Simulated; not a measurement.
# One crystal, many levels of theory: MoS2/WS2 (heterobilayer), part 2 of 2

Wanted: a ladder of band gaps for MoS2/WS2 (heterobilayer), from density functionals to G0W0.

Density functionals, hybrids and G0W0, plane waves, PAW. Known limits of the many-body steps: finite bands, screening cutoff and k mesh; no spin-orbit coupling in G0W0.

So far. Step 4 (HSE06 on the 9×9×1 mesh): Over mesh and listed points the gap is 1.659 eV, from k = Γ to k = (0.333, 0.333, 0.000). The least direct gap found is 2.263 eV, at k = (0.333, 0.333, 0.000). HSE06 against PBEsol: 1.659 − 1.106 = +0.553 eV. Mesh, set of files and cutoff are the same, but the conduction bottom lies at another k point, so this need not be the shift of one pair of states. The program's warnings for this run: metallic iterate.

In doubt: masses and optical values from hybrid runs of this build are listed as unsure (step 6), which bears on the screening that GW takes from such a start.

### 6. G0W0@HSE06, 9×9×1 mesh, 312 empty bands, screening to 54 eV

This step: G0W0 on HSE06, plane waves, PAW.

Contents of input.yaml:

```yaml
crystal:
  lattice:
    - [3.1191152314, 0.0, 0.0]
    - [-1.5595576157, 2.7012330277, 0.0]
    - [0.0, 0.0, 41.1]
  atoms:
    - { symbol: Mo, position: [0.3333333333, 0.6666666667, 0.4289241179] }
    - { symbol: S, position: [0.6666666667, 0.3333333333, 0.4668383711] }
    - { symbol: S, position: [0.6666666667, 0.3333333333, 0.3908891087] }
    - { symbol: W, position: [0.6666666667, 0.3333333333, 0.5708371554] }
    - { symbol: S, position: [0.0, 0.0, 0.6091108913] }
    - { symbol: S, position: [0.0, 0.0, 0.5325929808] }
  periodic: [true, true, false]
kpoints:
  mp_grid: { grid: [9, 9, 1] }
hamiltonian:
  xc: hse06
  pseudopotentials: { kind: paw, paw: { folder: "./paw" } }
scf:
  occupations: { method: fixed }
gw:
  n_empty_bands: 312
  ecut_chi: 54
  qp_bands: [v2, c2]
  qp_kpoints: band_edges
  screening: { model: contour_deformation }
```

On the command line:

```sh
dft run input.yaml --threads 3 --pin off --max-ram 92160MiB --backend cuda --events-out ev --progress --plain --runs-dir out --devices 1 --max-vram 13GiB
```

Numbers of over 12 decimals in the logs are rounded to 6 here.

What it wrote:

```text
GPUs: using 1 of 1 available (devices: 1).
[...]
GPU FFT provider: cuFFT
GPU libraries: cuBLAS 13.8.2, cuFFT 12.4.0, cuSOLVER 12.3.4
Crystal: 6 atoms, lattice volume = 346.286 Å³
Basis set: ecut = 420 eV, 6713 PW (Γ)
Bands: 32, of which v1, the nominal top of the filled ones, is band 26 counted from 1 (25 counted from 0)
Symmetry: 6 space group operations
[...]
k-points: 12 of 81 (time reversal used)
[...]
1    27     -2.8770   -13.3371    -3.5346   -17.4567  0.7660    -2.2858    -2.2921  root
     1    28     -2.7901   -13.5295    -3.7294   -17.8850  0.7721    -2.1573    -2.1639  root
[...]
11    25     -6.2416   -19.1824     0.6487   -18.9561  0.7682    -5.8209    -5.8192  root
    11    26     -6.1554   -18.7387     0.7129   -18.2860  0.7824    -5.8959    -5.8952  root
    11    27     -3.8918   -16.0887    -3.2720   -20.1314  0.7654    -3.1124    -3.1211  root
    11    28     -3.5667   -15.7290    -3.2283   -19.6011  0.7827    -2.9174    -2.9229  root
[key lines of the parts left out:]
Free energy (F): -18960.209276 eV
Fermi energy:    -5.551059 eV
```

Wall time 3.2 min (1 × NVIDIA H100 80GB HBM3 (shared by 6 runs) with 3 threads of AMD EPYC 7R13 (Zen 3), shared host); peak memory 2.8 GiB; 3.1 min of CPU time.

This step gave:

| Quantity | Value |
| --- | --- |
| bands summed | 338 |
| plane waves in the screening matrix | 283 |
| G0W0 gap over the corrected points | 2.009 eV |
| k of the valence top | 0, 0, 0 |
| k of the conduction bottom | 0.1111, 0.2222, 0 |
| starting gap on the mesh | 1.659 eV |
| Z at the valence top | 0.7785 |
| Z at the conduction bottom | 0.7778 |
| least direct G0W0 gap over the corrected points | 2.698 eV |

Over 9 of 12 irreducible mesh points the G0W0 gap is 2.009 eV, from k = Γ to k = (0.111, 0.222, 0.000). The HSE06 gap of this run on the mesh is 1.659 eV. Other states bound it: the two that bound the G0W0 gap lie 1.790 eV apart in HSE06, so state for state the correction is 2.009 − 1.790 = +0.219 eV, while gap against gap it is 2.009 − 1.659 = +0.350 eV. G0W0@HSE06 against G0W0@PBEsol with 697 bands: 2.009 − 1.806 = +0.203 eV. The runs also differ in empty bands (671 and 312) and screening cutoff (eV) (90.0 and 54), so how much of this comes from the start alone is not known. The program's warnings for this run: metallic iterate.

### 7. All levels together

Each gap is the least one over the points named; times are wall times on shared hosts, not benchmarks. A G0W0 time includes the run's own self-consistent start. Runs with listed points see these and the mesh alone, so an edge that moves elsewhere is missed. Rows marked * are further runs, not shown as steps, whose inputs differ from the G0W0 step on the same start in the columns given; solver thresholds can differ too.

```
       level   mesh       files, cutoff  bands summed, screening                            points  gap (eV)  valence top      conduction bottom  least direct gap (eV)     time
      PBEsol  9×9×1  soft_1 PAW, 420 eV                        -                     mesh and path     1.106            Γ  (0.167, 0.167, 0.000)                  1.813     14 s
  PBEsol+SOC  9×9×1  soft_1 PAW, 420 eV                        -            mesh and listed points     1.031            Γ  (0.167, 0.167, 0.000)                  1.600     12 s
       HSE06  9×9×1  soft_1 PAW, 420 eV                        -            mesh and listed points     1.659            Γ  (0.333, 0.333, 0.000)                  2.263     44 s
G0W0@PBEsol*  9×9×1  soft_1 PAW, 420 eV               304, 50 eV  10 of 12 irreducible mesh points     1.745            Γ  (0.111, 0.222, 0.000)                  2.499     62 s
 G0W0@PBEsol  9×9×1  soft_1 PAW, 420 eV               697, 90 eV  10 of 12 irreducible mesh points     1.806            Γ  (0.111, 0.222, 0.000)                  2.485  2.4 min
  G0W0@HSE06  9×9×1  soft_1 PAW, 420 eV               338, 54 eV   9 of 12 irreducible mesh points     2.009            Γ  (0.111, 0.222, 0.000)                  2.698  3.2 min
```

### 8. Summary of results

```
PBEsol, over mesh and path                                            : 1.106 eV
PBEsol+SOC, over mesh and listed points                               : 1.031 eV
HSE06, over mesh and listed points                                    : 1.659 eV
G0W0@PBEsol (697 bands, 9×9×1), over 10 of 12 irreducible mesh points : 1.806 eV
G0W0@HSE06, over 9 of 12 irreducible mesh points                      : 2.009 eV
known limits                                                          : finite bands, screening cutoff and k mesh; no spin-orbit coupling in G0W0
```

What this shows: The rows run from 1.031 eV (PBEsol+SOC) to 2.009 eV (G0W0@HSE06). They differ in bands and screening cutoff of G0W0 and the points over which the gap was sought as well as in level, so only pairs that share these are like for like. PBEsol+SOC against PBEsol: 1.031 − 1.106 = −0.075 eV, with the same mesh, set of files (read in its fully relativistic form for the spin-orbit run) and cutoff, and both edges at the same k points. The spin-orbit run sees mesh and listed points alone, so its gap is an upper bound: the coupling can move an edge off these points, the more so as this crystal has no centre of inversion, and the change over the zone, its sign included where it is small, is not known. G0W0@PBEsol (697 bands, 9×9×1) moves the gap of its own start on the mesh by 1.806 − 1.181 = +0.625 eV, with other states at the edges (they lie 1.186 eV apart at the start). Over mesh and path, PBEsol puts the conduction bottom at k = (0.167, 0.167, 0.000), where no G0W0 correction was computed. The G0W0 gap over the whole zone is therefore not known from this run; at its settings it can only be equal to or under the 1.806 eV found, and no correction is carried over from another point. For the start itself the gap is 1.106 eV over mesh and path and 1.181 eV on the mesh of the G0W0 run. G0W0@HSE06 moves the gap of its own start on the mesh by 2.009 − 1.659 = +0.350 eV, with other states at the edges (they lie 1.790 eV apart at the start). Both edges that HSE06 shows over mesh and listed points lie at k points where levels were corrected. G0W0 has the conduction bottom at another k point than that. Levels at other points were not corrected, so a lower G0W0 gap elsewhere in the zone is not ruled out. What spin-orbit coupling does to the G0W0 levels was not computed, so no sum with the G0W0 gap is formed. For G0W0@PBEsol: from 304 bands and 50 eV to 697 bands and 90 eV the gap moves by 1.806 − 1.745 = +0.061 eV; bands and screening cutoff rise together, so their parts are not told apart. Two runs can't test a law of convergence, so the limit is not known. The other G0W0 rows are shown at one basis each (338 bands), so their distance from the limit is not known here. For G0W0@PBEsol (697 bands, 9×9×1): the program's warnings for this run: pseudo functional mismatch. For G0W0@HSE06: the program's warnings for this run: metallic iterate. For the further run with 304 bands on the 9×9×1 mesh, the program warns: pseudo functional mismatch. The G0W0 runs are scalar-relativistic. No pair of G0W0 runs that differ in the mesh alone is shown (9×9×1 is a supercell whose nearest images lie 28 Å apart), so the error from the mesh is not known here. G0W0 is shown with one set of atomic data (soft_1 PAW), so the error from the files is not known here.

[Paths, hosts, dates, memory and timing lines, banners, echoed tables and standing remarks are left out of the program output.]

[Logs are printed without paths, hosts, clocks, repeated set-up lines and the standing remarks that a program may print on its own settings, such as how far it seeks lower states.]

[Runs of the session that timed out or met a known fault of the program may be left out.]

[Cells called generated may have been cut or substituted from an entry of the Crystallography Open Database or the Materials Project.]

[Hosts, paths, dates, database ids (printed as entryN), source tags and the programs' standing remarks are cut or masked in the printed files.]
